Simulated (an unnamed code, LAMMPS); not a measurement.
# Molecular dynamics of liquid diethyl ether at 300 K (75 atoms), part 3 of 3

Wanted: a short trajectory of liquid diethyl ether at 300 K (75 atoms) with its pair distributions.

unnamed code; Kohn-Sham DFT, LDA, PAW (set soft_2), plane waves.

The cell: 20 C, 5 O and 50 H. The network of contacts between molecules at the start is that of the classical potential that made the cell. The functional has no dispersion term. The density was typed from a rule of thumb and may lie off the real one at this temperature. Only the Γ point is sampled, in a cell whose shortest periodic width is 10 Å.

So far, density (g/cm³): step 4 (local order late in the run) 0.71.

### Step 5. Single point at the last frame (continued)

Valence density in the ac plane at fractional y = 0.204, with atoms of C and H and O within 0.2 Å of it. It is the smooth field of the valence electrons, not physical close to the nuclei.

Ten steps, logarithmic in the rise over the least value, from '_' (0.0 e/Å³) to '@' (6.4 e/Å³), each cell a mean:
```
__..--++**++--::..________........::::::..____________
__..--++**==::..__________________......______________
____..----::..________________________________..::::..
..____......________________________________..--====--
::..______________________________________..--==****==
--..____________________________________..--==**####++
==::________________..________________..--++**######**
==::____________....::....____________..--******####**
--::____________..::::::..____________..::======++++++
::..____________..::::::..______________....::::::----
..____..::--::............__....::....__________......
__....--++**++::..________..::--====::....____________
....--==**##++--..________..--++****++--::..__________
..::==++****++--..________..--++####**++++--..________
..--==++****++--..______..::--++**####****==..________
..::--++##**++--::..____..--++####**++++==--..________
__..--++****++==--::....::++%%@@%%**==--::..__________
__..--==++**++==--::....::++%%@@@@**--....____________
..--++**##**==--::......::==**##**==::..______________
::==##@@@@##==::..______..::------::....______________
::++%%@@@@##==::..________......::......______________
..--**####**==::..________....::::::::....____________
__::--++++++==--::..____..::::::::------..____________
__..::==++++==--::..____..::::::::--==--::____________
```
Columns run along a (9.5 Å), rows up along c (9.5 Å). Atoms in or near the plane, at fractional coordinates: C at (0.91, 0.72), H at (0.80, 0.68), O at (0.13, 0.15), H at (0.20, 0.49), H at (0.15, 0.94), C at (0.63, 0.40), O at (0.56, 0.28), H at (0.75, 0.38).

Electrostatic potential energy in the ac plane at fractional y = 0.204, with atoms of C and H and O within 0.2 Å of it. With pseudopotentials it is smooth inside the atoms' cores, unlike the true potential.

Ten even steps from '_' (-40 eV) to '@' (4 eV), each cell a mean:
```
@@@@@@##++##@@@@@@@@@@@@@@@@@@@@@@@@@@%%@@@@@@@@@@@@@@
@@@@%%++..##@@@@@@@@@@@@@@@@@@@@@@@@@@@@@@@@@@@@@@@@@@
@@@@@@%%##%%@@@@@@@@@@@@@@@@@@@@@@@@@@@@@@@@@@@@@@@@@@
@@@@@@@@@@@@@@@@@@@@@@@@@@@@@@@@@@@@@@@@@@@@@@@@##**%%
@@@@@@@@@@@@@@@@@@@@@@@@@@@@@@@@@@@@@@@@@@@@@@%%++++%%
@@@@@@@@@@@@@@@@@@@@@@@@@@@@@@@@@@@@@@@@@@@@%%++....**
%%@@@@@@@@@@@@@@@@@@@@@@@@@@@@@@@@@@@@@@%%****::____--
%%@@@@@@@@@@@@@@@@@@@@@@@@@@@@@@@@@@@@@@##..--==____++
%%@@@@@@@@@@@@@@@@@@%%%%@@@@@@@@@@@@@@@@%%##%%%%######
@@@@@@@@@@@@@@@@@@@@%%%%@@@@@@@@@@@@@@@@@@@@@@@@@@@@@@
@@@@@@@@@@%%@@@@@@@@@@@@@@@@@@@@@@@@@@@@@@@@@@@@@@@@@@
@@@@@@@@**::++@@@@@@@@@@@@@@@@@@%%%%@@@@@@@@@@@@@@@@@@
@@@@@@%%++..++@@@@@@@@@@@@@@@@%%++==##%%@@@@@@@@@@@@@@
@@@@%%**::--##@@@@@@@@@@@@@@%%++____::**##%%@@@@@@@@@@
@@@@%%==__::##@@@@@@@@@@@@@@%%==____..--..**@@@@@@@@@@
@@@@%%##==++##@@@@@@@@@@@@@@##==::--**##**%%@@@@@@@@@@
@@@@@@%%++--**%%@@@@@@@@@@%%..____**%%@@@@@@@@@@@@@@@@
@@@@@@##==::++%%%%@@@@@@@@%%..____**@@@@@@@@@@@@@@@@@@
@@@@%%++==**%%@@@@@@@@@@@@@@**==**%%@@@@@@@@@@@@@@@@@@
@@@@==____==%%@@@@@@@@@@@@@@@@@@@@@@@@@@@@@@@@@@@@@@@@
@@@@--____--%%@@@@@@@@@@@@@@@@@@@@@@@@@@@@@@@@@@@@@@@@
@@@@**::::**%%@@@@@@@@@@@@@@@@@@@@@@@@@@@@@@@@@@@@@@@@
@@@@@@%%**##%%@@@@@@@@@@@@@@@@@@@@@@@@@@@@@@@@@@@@@@@@
@@@@@@%%####%%@@@@@@@@@@@@@@@@@@@@@@%%%%@@@@@@@@@@@@@@
```
Columns run along a (9.5 Å; values clipped at the 3rd and 97th percentile), rows up along c (9.5 Å). Atoms in or near the plane, at fractional coordinates: C at (0.91, 0.72), H at (0.80, 0.68), O at (0.13, 0.15), H at (0.20, 0.49), H at (0.15, 0.94), C at (0.63, 0.40), O at (0.56, 0.28), H at (0.75, 0.38).

Mean Löwdin charges: C -0.27, H +0.18, O -0.32 e (they miss 1.2 % of the electrons, so they add up to more than the cell's charge). The largest share in the top eV of filled states is O p (64 % of the projected weight), and in the lowest eV of empty states H s (56 % of the projected weight).

A closer look about C16, which bears the longest force: 11 atoms, nearest first, numbered in the order of the input, with positions taken from that point.

| atom | x | y | z | distance (Å) | bonds | Löwdin charge (e) | Fx | Fy | Fz (eV/Å) |
| --- | --- | --- | --- | --- | --- | --- | --- | --- | --- |
| C16 | 0.00 | 0.00 | 0.00 | 0.00 | 4 | -0.45 | -1.04 | 2.96 | -1.52 |
| H22 | 0.30 | -0.44 | 0.91 | 1.06 | 1 | 0.20 | 0.38 | -0.56 | 1.49 |
| H21 | 0.66 | 0.96 | -0.18 | 1.18 | 1 | 0.17 | -1.13 | -1.58 | 0.33 |
| H23 | -1.11 | 0.40 | 0.12 | 1.19 | 1 | 0.17 | 1.90 | -1.00 | -0.39 |
| C17 | 0.24 | -0.98 | -1.10 | 1.49 | 4 | -0.05 | 1.19 | -0.02 | -1.44 |
| H24 | 1.39 | -1.08 | -1.27 | 2.17 | 1 | 0.16 | -1.29 | -0.03 | 0.39 |
| H25 | -0.16 | -1.99 | -0.89 | 2.19 | 1 | 0.15 | -0.06 | 0.19 | 0.08 |
| O18 | -0.29 | -0.49 | -2.34 | 2.41 | 2 | -0.33 | -0.34 | 0.84 | 1.07 |
| H36 | 2.68 | 0.88 | 0.69 | 2.91 | 1 | 0.18 | 0.57 | -0.05 | -0.25 |
| H8 | -1.87 | 0.07 | 2.41 | 3.05 | 1 | 0.21 | 0.46 | 0.93 | -1.02 |
| H52 | 2.13 | -1.02 | 2.08 | 3.15 | 1 | 0.19 | 0.04 | -0.17 | 0.33 |

The column of bonds counts only the pairs H-C within 1.34 Å, C-C within 1.85 Å, C-O within 1.73 Å; other neighbours, such as metal atoms beside each other in a compound, aren't counted, and periodic images can show an atom twice.

### Step 6. Summary of results

```yaml
mean_temperature_second_half: 286 K
temperature_swing_second_half: 18.51 K
free_energy_per_atom: -112.2429 eV/atom
pressure: -0.1247 GPa
r_m_s_force_component: 0.7488 eV/Å
spacing_of_highest_filled_and_lowest_empty_level: 4.344 eV
wall_time_of_the_2_dft_runs: 15 min
```

Over the second half of 400 fs the temperature averages 286 K with swings of 19 K r.m.s. The run spans 0.40 ps, too short for its means to be equilibrium values. Counting bonds as in the table, all C atoms have 4, all H atoms have 1 and all O atoms have 2 bonded neighbours. Filled and empty levels are parted by 4.34 eV (at Γ alone); a local or semilocal functional tends to put such gaps too low. In a disordered cell it changes from sample to sample and from frame to frame.

Caveats: The network of contacts between molecules at the start is that of the classical potential that made the cell; DFT moved the atoms only locally, and no bond changed. The pressure of a single frame lacks the kinetic term, about 0.34 GPa here.

Wall times in the study that this comes from, which may hold more runs than are used here (H10C4O, 75 atoms), on shared hosts:

| program | run | level | k-mesh | cutoff | hardware | wall time |
| --- | --- | --- | --- | --- | --- | --- |
| unnamed code | dynamics of 800 steps | LDA | 1×1×1 | 420 eV | 4 threads of Arm Neoverse V2 | 15 min |
| unnamed code | SCF and DOS | LDA | 1×1×1 | 420 eV | 4 threads of Arm Neoverse V2 | 3.5 s |

[Logs are printed without paths, hosts, clocks, repeated set-up lines and the standing remarks that a program may print on its own settings, such as how far it seeks lower states.]

[Hosts, paths, dates, database ids (printed as entryN), source tags and the programs' standing remarks are cut or masked in the printed files.]
